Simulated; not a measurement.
# NaScSe2 (I-III-VI2 or I-V-VI2 ordering, started on the rocksalt lattice) (P4/nmm): the gap up the ladder of methods, part 2 of 2

Wanted: a ladder of band gaps for NaScSe2 (I-III-VI2 or I-V-VI2 ordering, started on the rocksalt lattice) (P4/nmm), from density functionals to G0W0.

Density functionals, hybrids and G0W0, plane waves, PAW. Known limits of the many-body steps: finite bands, screening cutoff and k mesh; no spin-orbit coupling in G0W0.

So far. Step 4 (HSE06 on the 4×4×2 mesh): Over mesh and listed points the gap is 0.911 eV, from k = (0.000, 0.400, 0.000) to k = Γ. The least direct gap found is 0.924 eV, at k = Γ. On the 4×4×2 mesh alone the same run gives 0.924 eV, so that mesh misses an edge of HSE06: 0.924 − 0.911 = +0.013 eV. HSE06 against PBE: 0.911 − 0.201 = +0.710 eV. The runs also differ in mesh (6×6×2 and 4×4×2) and occupations, so how much of this comes from the functional alone is not known.

The structure was built from a prototype and need not be the compound's stable phase.

In doubt: masses and optical values from hybrid runs of this build are listed as unsure (step 6), which bears on the screening that GW takes from such a start.

## (6) G0W0@HSE06, 4×4×2 mesh, 261 empty bands, screening to 72 eV

This step: G0W0 on HSE06, plane waves, PAW.

The input, input.yaml:

```yaml
crystal:
  lattice:
    - [4.0127046193, 0.0, 0.0]
    - [0.0, 4.0127046193, 0.0]
    - [0.0, 0.0, 11.6996061728]
  atoms:
    - { symbol: Na, position: [0.5, 0.0, 0.8880275922] }
    - { symbol: Se, position: [0.5, 0.0, 0.1513099222] }
    - { symbol: Na, position: [0.0, 0.5, 0.1119724078] }
    - { symbol: Se, position: [0.0, 0.5, 0.3944215244] }
    - { symbol: Sc, position: [0.5, 0.0, 0.3611485086] }
    - { symbol: Se, position: [0.5, 0.0, 0.6055784756] }
    - { symbol: Sc, position: [0.0, 0.5, 0.6388514914] }
    - { symbol: Se, position: [0.0, 0.5, 0.8486900778] }
kpoints:
  mp_grid: { grid: [4, 4, 2] }
hamiltonian:
  xc: hse06
scf:
  occupations: { method: fixed }
gw:
  n_empty_bands: 261
  ecut_chi: 72
  qp_bands: [v2, c2]
  qp_kpoints: band_edges
  screening: { model: contour_deformation }
```

Run with:

```console
dft run input.yaml --threads 4 --pin off --max-ram 17510MiB --backend cpu --events-out ev --progress --plain --runs-dir out
```

Numbers of over 12 decimals in the logs are rounded to 6 here.

The log of the run:

```text
[...]
Crystal: 8 atoms, lattice volume = 188.385 Å³
Basis set: ecut = 420 eV, 3687 PW (Γ)
Bands: 63, of which v1, the nominal top of the filled ones, is band 52 counted from 1 (51 counted from 0)
Symmetry: 16 space group operations
[...]
k-points: 12 of 32
[...]
SCF iter   1: F=—  HF=-29132.131616 eV  |F-HF|=—  |Δ(HF+E_count)|=         —  Δρ=2.69e-3  dr2=3.43e-2  ethr=1.77e-3  ⟨swp⟩=6.2  Hψ=2883  notcnv=0
[...]
1    53      7.2735    -7.3107    -4.6445   -12.4132  0.7724     7.7353     7.7315  root
     1    54      7.8435    -7.7452    -5.0782   -13.3396  0.7586     8.3654     8.3597  root
[...]
10    51      5.0565   -17.6310     2.0994   -15.3305  0.7716     4.8546     4.8554  root
    10    52      5.0565   -17.6310     2.0994   -15.3305  0.7716     4.8546     4.8554  root
    10    53      8.7963    -8.5103    -4.4536   -13.5138  0.7625     9.3525     9.3463  root
    10    54      8.7963    -8.5103    -4.4536   -13.5138  0.7625     9.3525     9.3463  root
[key lines of the parts left out:]
Free energy (F): -29139.717049 eV
Fermi energy:    6.349004 eV
```

The job ended after 7.6 min (4 threads of Arm Neoverse V1, shared host; peak memory 4.7 GiB; 26 min of CPU time).

Numbers from this step:

- bands summed: 313
- RPA ε∞ on this mesh (eigenvalues): 5.037, 5.528, 5.528
- plane waves in the screening matrix: 245
- G0W0 gap over the corrected points: 1.549 eV
- k of the valence top: 0, 0, 0
- k of the conduction bottom: 0, 0, 0
- starting gap on the mesh: 0.9239 eV
- Z at the valence top: 0.7710
- Z at the conduction bottom: 0.7724
- least direct G0W0 gap over the corrected points: 1.549 eV

Over 8 of 12 irreducible mesh points the G0W0 gap is 1.549 eV, direct, at k = Γ. The HSE06 gap of this run on the mesh is 0.924 eV. The two states that bound the G0W0 gap lie that far apart at the start, so the correction of the gap is 1.549 − 0.924 = +0.625 eV. G0W0@HSE06 against G0W0@PBE with 614 bands: 1.549 − 1.594 = −0.045 eV. The runs also differ in empty bands (562 and 261) and screening cutoff (eV) (120.0 and 72), so how much of this comes from the start alone is not known. The program's warnings for this run: metallic iterate.

## (7) Gap and time by level

Each gap is the least one over the points named; times are wall times on shared hosts, not benchmarks. A G0W0 time includes the run's own self-consistent start. Runs with listed points see these and the mesh alone, so an edge that moves elsewhere is missed. Rows marked * are further runs, not shown as steps, whose inputs differ from the G0W0 step on the same start in the columns given; solver thresholds can differ too.

```
     level   mesh       files, cutoff  bands summed, screening                           points  gap (eV)            valence top  conduction bottom  least direct gap (eV)     time
       PBE  6×6×2  soft_2 PAW, 420 eV                        -                    mesh and path     0.201  (0.000, 0.400, 0.000)                  Γ                  0.211     10 s
   PBE+SOC  6×6×2  soft_2 PAW, 420 eV                        -           mesh and listed points     0.103                      Γ                  Γ                  0.103     54 s
     HSE06  4×4×2  soft_2 PAW, 420 eV                        -           mesh and listed points     0.911  (0.000, 0.400, 0.000)                  Γ                  0.924  2.1 min
 G0W0@PBE*  4×4×2  soft_2 PAW, 420 eV               194, 48 eV  9 of 12 irreducible mesh points     1.380                      Γ                  Γ                  1.380     60 s
  G0W0@PBE  4×4×2  soft_2 PAW, 420 eV              614, 120 eV  9 of 12 irreducible mesh points     1.594                      Γ                  Γ                  1.594   15 min
G0W0@HSE06  4×4×2  soft_2 PAW, 420 eV               313, 72 eV  8 of 12 irreducible mesh points     1.549                      Γ                  Γ                  1.549  7.6 min
```

## (8) Results

```yaml
pbe_over_mesh_and_path: 0.201 eV
pbe_soc_over_mesh_and_listed_points: 0.103 eV
hse06_over_mesh_and_listed_points: 0.911 eV
g0w0_pbe_614_bands_4x4x2_over_9_of_12_irreducible_mesh_points: 1.594 eV
g0w0_hse06_over_8_of_12_irreducible_mesh_points: 1.549 eV
known_limits: finite bands, screening cutoff and k mesh; no spin-orbit coupling in G0W0
```

What this shows: The rows run from 0.103 eV (PBE+SOC) to 1.594 eV (G0W0@PBE (614 bands, 4×4×2)). They differ in mesh, bands and screening cutoff of G0W0 and the points over which the gap was sought as well as in level, so only pairs that share these are like for like. No two rows share mesh, files, cutoffs and edge points. G0W0@PBE (614 bands, 4×4×2) moves the gap of its own start on the mesh by 1.594 − 0.210 = +1.384 eV, between the same two levels. Over mesh and path, PBE puts the valence top at k = (0.000, 0.400, 0.000), where no G0W0 correction was computed. The G0W0 gap over the whole zone is therefore not known from this run; at its settings it can only be equal to or under the 1.594 eV found, and no correction is carried over from another point. For the start itself the gap is 0.201 eV over mesh and path and 0.210 eV on the mesh of the G0W0 run, in runs that differ in mesh (6×6×2 and 4×4×2) and occupations. G0W0@HSE06 moves the gap of its own start on the mesh by 1.549 − 0.924 = +0.625 eV, between the same two levels. Over mesh and listed points, HSE06 puts the valence top at k = (0.000, 0.400, 0.000), where no G0W0 correction was computed. The G0W0 gap over the whole zone is therefore not known from this run; at its settings it can only be equal to or under the 1.549 eV found, and no correction is carried over from another point. For the start itself the gap is 0.911 eV over mesh and listed points and 0.924 eV on the mesh of the G0W0 run. What spin-orbit coupling does to the G0W0 levels was not computed, so no sum with the G0W0 gap is formed. For G0W0@PBE: from 194 bands and 48 eV to 614 bands and 120 eV the gap moves by 1.594 − 1.380 = +0.214 eV; bands and screening cutoff rise together, so their parts are not told apart. Two runs can't test a law of convergence, so the limit is not known. The other G0W0 rows are shown at one basis each (313 bands), so their distance from the limit is not known here. For G0W0@HSE06: the program's warnings for this run: metallic iterate. The G0W0 runs are scalar-relativistic. No pair of G0W0 runs that differ in the mesh alone is shown (4×4×2 is a supercell whose nearest images lie 16 Å apart), so the error from the mesh is not known here. G0W0 is shown with one set of atomic data (soft_2 PAW), so the error from the files is not known here.

[Paths, hosts, dates, memory and timing lines, banners, echoed tables and standing remarks are left out of the program output.]

[Logs are printed without paths, hosts, clocks, repeated set-up lines and the standing remarks that a program may print on its own settings, such as how far it seeks lower states.]

[Runs of the session that timed out or met a known fault of the program may be left out.]

[Cells called generated may have been cut or substituted from an entry of the Crystallography Open Database or the Materials Project.]

[Hosts, paths, dates, database ids (printed as entryN), source tags and the programs' standing remarks are cut or masked in the printed files.]

[Where an RPA ε∞ is given, it is that of the G0W0 mesh and is not shown converged in it. Names of k-points follow the symmetry that the program found, which can be lower than the space group named. Band edges on a path are those of the sampled points; other points can move an edge, and change direct to indirect where valleys lie close.]

[Hybrid gaps are those of their k-mesh and are not shown converged in it.]
